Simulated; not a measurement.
# How HfN (Fm-3m) expands on warming, part 2 of 3

Wanted: α(T), C_P(T) and B(T) of HfN in the quasi-harmonic approximation.

DFT LDA, scalar-relativistic, plane waves, PAW; PAW set soft_1.

So far. Step 2 (Probe on a coarse mesh): The start is under -8.0 GPa at this level and looks like a metal on this mesh. The relaxed cell has a = 4.468 Å (conventional setting).

The database entry behind the starting cell differs from later determinations by our own check (about 0.3 % short), so it need not match the best structure at ambient conditions.

**5. Relaxing to small residual forces and stress**

The thresholds are tightened for a last relaxation ahead of the phonons, and where mesh or smearing change with them the cell follows.

input.yaml

```yaml
crystal:
  lattice:
    - [0.0, 2.2341344353, 2.2341344353]
    - [2.2341344353, 0.0, 2.2341344353]
    - [2.2341344353, 2.2341344353, 0.0]
  atoms:
    - { symbol: Hf, position: [0.0, 0.0, 0.0] }
    - { symbol: "N", position: [0.5, 0.5, 0.5] }
kpoints:
  mp_grid: { grid: [16, 16, 16] }
hamiltonian:
  xc: lda
  pseudopotentials: { kind: paw, paw: { folder: soft_1 }, xc_functional: pbe }
scf:
  occupations: { method: methfessel_paxton, width: 0.2 }
  lower_state_search: "off"
output:
  forces: true
  stress: true
  eigenvalues: true
  write_density: true
  write_potential: true
  elf: true
  volumetric_format: npy
relax:
  adjacent_minimum: "off"
  f_tol: 0.001
  max_steps: 60
  cell: { stress_tol: 0.01 }
```

Launch:

```console
dft run input.yaml --threads 8 --pin off --max-ram 16384MiB --backend cpu --events-out ev --progress --plain --runs-dir out
```

Numbers of over 12 decimals in the logs are rounded to 6 here.

Log:

```text
[...]
Crystal: 2 atoms, lattice volume = 22.303 Å³
Basis set: ecut = 420 eV, 411 PW (Γ)
Bands: 20, of which v1, the nominal top of the filled ones, is band 16 counted from 1 (15 counted from 0)
Symmetry: 48 space group operations
[...]
k-points: 145 of 4096
[...]
SCF iter   1: F=—  HF=-15855.339423 eV  |F-HF|=—  |Δ(HF+E_count)|=         —  Δρ=4.67e-2  dr2=2.98e-1  ethr=3.10e-3  ⟨swp⟩=4.8  Hψ=12413  notcnv=0
[...]
SCF iter   8: F=-15855.277724 eV  HF=-15855.277724 eV  |F-HF|=7.47e-8  |Δ(HF+E_count)|=   5.17e-7  S|Δr|=    0.00e0  Δρ=2.10e-5  dr2=9.36e-8  ethr=3.23e-10  ⟨swp⟩=9.6  Hψ=23913  notcnv=0
SCF 1 converged in 8 iterations: F = -15855.277724 eV  dr2 = 9.36e-8
[...]
relax step   1: F+E_penalty+E_count = -15855.27772391 eV  Δ(F+E_penalty+E_count) = +0.000e0 eV  max|allowed force component| = 9.203e-30 eV/Å  Δτ_max = 0.0000 Å  P = -0.026 GPa  Ω = 22.303 Å³  (8 SCF iters, dr2 threshold 1.00e-7 eV, accepted)
Crystal: 2 atoms, lattice volume = 22.300 Å³
[...]
SCF iter   4: F=-15855.277732 eV  HF=-15855.277732 eV  |F-HF|=1.98e-10  |Δ(HF+E_count)|=   3.77e-9  S|Δr|=    0.00e0  Δρ=1.94e-6  dr2=7.37e-10  ethr=5.47e-12  ⟨swp⟩=6.5  Hψ=19094  notcnv=0
SCF 2 converged in 4 iterations: F = -15855.277732 eV  dr2 = 7.37e-10
relax step   2: F+E_penalty+E_count = -15855.27773226 eV  Δ(F+E_penalty+E_count) = -8.353e-6 eV  max|allowed force component| = 1.551e-29 eV/Å  Δτ_max = 0.0000 Å  P = +0.011 GPa  Ω = 22.300 Å³  energy of the carried Pulay correction = +8.163e-6 eV  (4 SCF iters, dr2 threshold 1.69e-9 eV, accepted)
Crystal: 2 atoms, lattice volume = 22.301 Å³
[...]
SCF iter   2: F=-15855.277730 eV  HF=-15855.277730 eV  |F-HF|=4.37e-11  |Δ(HF+E_count)|=   1.06e-9  S|Δr|=    0.00e0  Δρ=1.19e-6  dr2=1.85e-10  ethr=1.06e-12  ⟨swp⟩=6.5  Hψ=17936  notcnv=0
SCF 3 converged in 2 iterations: F = -15855.277730 eV  dr2 = 1.85e-10
relax step   3: F+E_penalty+E_count = -15855.27772980 eV  Δ(F+E_penalty+E_count) = +2.465e-6 eV  max|allowed force component| = 1.157e-29 eV/Å  Δτ_max = 0.0000 Å  P = -0.000 GPa  Ω = 22.301 Å³  energy of the carried Pulay correction = +5.667e-6 eV  (2 SCF iters, dr2 threshold 3.29e-10 eV, accepted)
[...]
SCF iter   5: F=-15855.277730 eV  HF=-15855.277730 eV  |F-HF|=1.82e-12  |Δ(HF+E_count)|=    0.00e0  S|Δr|=    0.00e0  Δρ=2.05e-8  dr2=4.59e-14  ethr=1.00e-12  ⟨swp⟩=5.4  Hψ=12643  notcnv=0
SCF 4 converged in 5 iterations: F = -15855.277730 eV  dr2 = 4.59e-14
relax step   4: F+E_penalty+E_count = -15855.27772980 eV  Δ(F+E_penalty+E_count) = -7.822e-11 eV  max|allowed force component| = 2.630e-30 eV/Å  Δτ_max = 0.0000 Å  P = -0.001 GPa  Ω = 22.301 Å³  stress off target by 5.59e-4 GPa  SCF on the basis re-selected at this cell (its energy is not comparable with the rows above)  (5 SCF iters)
basis re-selected at this cell: Δ(F+E_penalty+E_count) = -7.822e-11 eV, ΔP = -0.000 GPa vs the last step (what re-selecting the basis moved, of the pressure what is left beyond the Pulay correction that the steps carried, after the strain that the cell walked since its last selection, with what the two solves' SCF thresholds leave and, on support functions, any second-order correction that the steps lacked; it is no  [...]
SCF converged after 5 iterations
Stability not checked: this state was not tested for a lower state beside it, because cold or Methfessel-Paxton smearing, or corrected tetrahedra, fill the levels in a way that the test cannot read (fill_not_monotonic; see scf.lower_state_search)
Free energy (F): -15855.277730 eV
[...]
Internal energy: -15855.277478 eV  (E = F + TS)
E sigma→0 (E₀):  -15855.277667 eV
Entropy (-TS):   -0.000252 eV (-0.126 meV/atom)
Fermi energy:    22.546797 eV
[...]
--- Stress (GPa, compression-positive) ---
       -0.000559      -0.000000      -0.000000
       -0.000000      -0.000559       0.000000
       -0.000000       0.000000      -0.000559
  P = ⅓ Tr σ = -0.0006 GPa (-0.006 kbar)
--- Band table (eV; the first three rows and the last of 145) ---
  k-point 0: bands = [... 12 lower, 19.6482, 19.6482, 19.6482, 22.1079, 22.1079, 22.1079, 24.5065, 24.5065]
  k-point 1: bands = [... 12 lower, 19.2261, 19.3832, 19.3832, 22.2483, 22.2530, 22.2530, 24.8350, 24.8350]
  k-point 2: bands = [... 12 lower, 18.2916, 18.7818, 18.7818, 22.4912, 22.6275, 22.6275, 25.6793, 25.6793]
  k-point 144: bands = [... 12 lower, 16.3075, 17.0697, 17.0697, 23.7131, 23.7131, 28.2776, 28.4183, 28.9269]
--- Relaxed structure (3 steps of the walk, 3 accepted, 1 SCFs on fresh bases) ---
[...]
cell:  # Å, volume = 22.3008 Å³
    - [0, 2.234069, 2.234069]
    - [2.234069, 0, 2.234069]
    - [2.234069, 2.234069, 0]
  atoms:
    - { symbol: Hf, position: [0, 0, 0] }
    - { symbol: N, position: [0.5, 0.5, 0.5] }
```

Wall time 2.4 s (8 threads of Arm Neoverse V2, shared host); peak memory 0.4 GiB; 15 s of CPU time.

Little changed from the start: no atom moved by 0.005 Å and no cell edge by 0.1 %.

Numbers from this step:

```
pressure : -5.59e-4 GPa
```

ELF in the ac plane of the conventional cell at fractional y = 0.000, with atoms of Hf and N within 0.2 Å of it. It is the smooth field of the valence electrons, not physical close to the nuclei.

Ten even steps from '_' (0.14) to '@' (0.85), each cell a mean:
```
@@@@++__++%%++--##%%::::%%@@
%%##--__==%%%%%%@@##....++%%
--::____::==++++++--____..::
::....________..________..::
%%##++..__--++**==..__--##%%
**%%##..::##@@@@%%==__++@@##
__**%%::--%%@@@@@@**..++%%--
--##%%::::%%@@@@@@++__++%%++
%%@@##....++%%%%##--__==%%%%
++++--____..::--::____::==++
..________..::::....________
**==..__--##%%%%##++..__--++
@@%%==__++@@##**%%##..::##@@
@@@@**..++%%--__**%%::--%%@@
```
Columns run along a (4.5 Å), rows up along c (4.5 Å), edges of the conventional cell, whose origin can differ from the input's. Atoms in or near the plane, at fractional coordinates: Hf at (0.00, 0.00), Hf at (0.50, 0.50), N at (0.50, 0.00), N at (0.00, 0.50).

Electrostatic potential energy in the ac plane of the conventional cell at fractional y = 0.000, with atoms of Hf and N within 0.2 Å of it. With pseudopotentials it is smooth inside the atoms' cores, unlike the true potential.

Values in eV, 14 rows by 14 columns, each cell a mean:
```
 -2 -10  -7  10  17  -1 -25 -29 -15  12  16   2 -12  -5
-12 -10   1  15  20  15  -1  -6   7  19  18   9  -6 -12
  0   5  13  19  21  20  17  16  19  20  20  16   9   2
 15  17  19  20  19  15  10   9  12  17  20  20  18  16
  9  16  21  19  13   1  -7  -9  -4   8  17  20  19  12
-21  -5  16  17   5 -10 -10  -8 -12  -4  12  19   7 -15
-30 -21   9  15   0 -12  -2   3  -8  -9   9  16  -6 -29
-29 -15  12  16   2 -12  -5  -2 -10  -7  10  17  -1 -25
 -6   7  19  18   9  -6 -12 -12 -10   1  15  20  15  -1
 16  19  20  20  16   9   2   0   5  13  19  21  20  17
  9  12  17  20  20  18  16  15  17  19  20  19  15  10
 -9  -4   8  17  20  19  12   9  16  21  19  13   1  -7
 -8 -12  -4  12  19   7 -15 -21  -5  16  17   5 -10 -10
  3  -8  -9   9  16  -6 -29 -30 -21   9  15   0 -12  -2
```
Columns run along a (4.5 Å; values clipped at the 3rd and 97th percentile), rows up along c (4.5 Å), edges of the conventional cell, whose origin can differ from the input's. Atoms in or near the plane, at fractional coordinates: Hf at (0.00, 0.00), Hf at (0.50, 0.50), N at (0.50, 0.00), N at (0.00, 0.50).

Valence density in the ac plane of the conventional cell at fractional y = 0.000, with atoms of Hf and N within 0.2 Å of it. It is the smooth field of the valence electrons, not physical close to the nuclei.

Ten steps, logarithmic in the rise over the least value, from '_' (0 e/Å³) to '@' (50 e/Å³), each cell a mean:
```
@@##--....::====--::__::++%%
**==..____..::--::..__..--++
::..________......______..::
..__________....____________
::..______..--==::..____..::
----..__..==##%%**::__..::--
==--::..::**@@@@%%==....--==
==--::__::++%%@@##--....::==
--::..__..--++**==..____..::
....______..::::..________..
..____________..__________..
==::..____..::::..______..--
%%**::__..::------..__..==##
@@%%==....--====--::..::**@@
```
Columns run along a (4.5 Å), rows up along c (4.5 Å), edges of the conventional cell, whose origin can differ from the input's. Atoms in or near the plane, at fractional coordinates: Hf at (0.00, 0.00), Hf at (0.50, 0.50), N at (0.50, 0.00), N at (0.00, 0.50).

The residual pressure is -5.6e-4 GPa, small enough for phonons.

(Continued in part 3 of 3.)

[Logs are printed without paths, hosts, clocks, repeated set-up lines and the standing remarks that a program may print on its own settings, such as how far it seeks lower states.]

[Hosts, paths, dates, database ids (printed as entryN), source tags and the programs' standing remarks are cut or masked in the printed files.]

[A step with changed settings may run another functional than the one named; its input shows which.]
